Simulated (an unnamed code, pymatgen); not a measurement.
## An unknown phase: cell and symmetry from its lines

The list is the powder pattern of one crystalline phase, taken with Mo Kα1 X-rays, λ = 0.7093 Å. Its formula is CaCu3.

The pattern is calculated, not measured: kinematic powder X-ray diffraction, neutral independent atoms without anomalous dispersion, Lorentz-polarisation factor of an unpolarised beam without monochromator (pymatgen; isotropic B of 1.03 Å² (Cu) and 1.32 Å² (Ca)). Listed are the 25 strongest lines between 1° and 65°.

```
2θ (°)      I
10.237    3.5
14.496    3.2
17.778  100.0
20.556   47.8
23.014    1.8
25.245    1.3
29.231   27.3
31.047    0.8
32.773    0.5
34.421   27.7
36.003    7.6
37.526    0.3
38.999    0.5
41.813    2.8
43.164    0.3
44.481    0.2
45.768    7.0
47.027    6.0
48.261    0.2
51.831    3.5
54.116    0.1
55.234    3.3
60.617    0.7
63.712    2.1
64.725    1.2
```

**Task.** Index the lines, give the cell and say what the absences tell of the space group.

Take 1/d² = (2 sin θ/λ)² for each line. The values are whole multiples N of one number, 0.063277 Å⁻², so the metric is cubic with N = h² + k² + l².

```
2θ (°)  1/d² (Å⁻²)   N       hkl  a = d√N (Å)
10.237     0.06328   1       100       3.9752
14.496     0.12655   2       110       3.9754
17.778     0.18983   3       111       3.9753
20.556     0.25311   4       200       3.9754
23.014     0.31640   5       210       3.9753
25.245     0.37967   6       211       3.9753
29.231     0.50622   8       220       3.9753
31.047     0.56948   9  221, 300       3.9754
32.773     0.63278  10       310       3.9753
34.421     0.69605  11       311       3.9754
36.003     0.75934  12       222       3.9753
37.526     0.82258  13       320       3.9754
38.999     0.88587  14       321       3.9754
41.813     1.01241  16       400       3.9754
43.164     1.07572  17  410, 322       3.9753
44.481     1.13899  18  411, 330       3.9754
45.768     1.20227  19       331       3.9754
47.027     1.26552  20       420       3.9754
48.261     1.32879  21       421       3.9754
51.831     1.51863  24       422       3.9754
54.116     1.64519  26  431, 510       3.9754
55.234     1.70848  27  511, 333       3.9754
60.617     2.02484  32       440       3.9754
63.712     2.21471  35       531       3.9754
64.725     2.27799  36  442, 600       3.9753
```

Cell: a = 3.9754 Å; volume 62.8 Å³.

In the true structure no condition holds for general hkl: the lattice is primitive. The space group sets no further condition on zones or rows. Absences alone leave P23, Pm-3, P432, P-43m and Pm-3m; intensities must choose among them.

In the model, 1 formula unit of CaCu3 fills the cell, 15.7 Å³ a site, density 6.10 g/cm³.

Structure used (CaCu3, Pm-3m (no. 221)):

```
site  atom    x    y  z
  3c    Cu  1/2  1/2  0
  1a    Ca    0    0  0
```

The structure is made up (other elements in a known structure type) and was relaxed with DFT (PBEsol) in that symmetry; it need not be stable.

Run times and hardware (CaCu3), all on 4 threads of Arm Neoverse V1, shared host:

| program | run | level | atoms | k-mesh | cutoff | wall time |
| --- | --- | --- | --- | --- | --- | --- |
| pymatgen | X-ray powder pattern | – | – | – | – | 2.1 s |
| unnamed code | cell relaxation | PBEsol, spin-polarised | 4 | 7×7×7 | 420 eV | 10 s |

[Logs are printed without paths, hosts, clocks, repeated set-up lines and the standing remarks that a program may print on its own settings, such as how far it seeks lower states.]

[A formula made up here can match a known compound.]
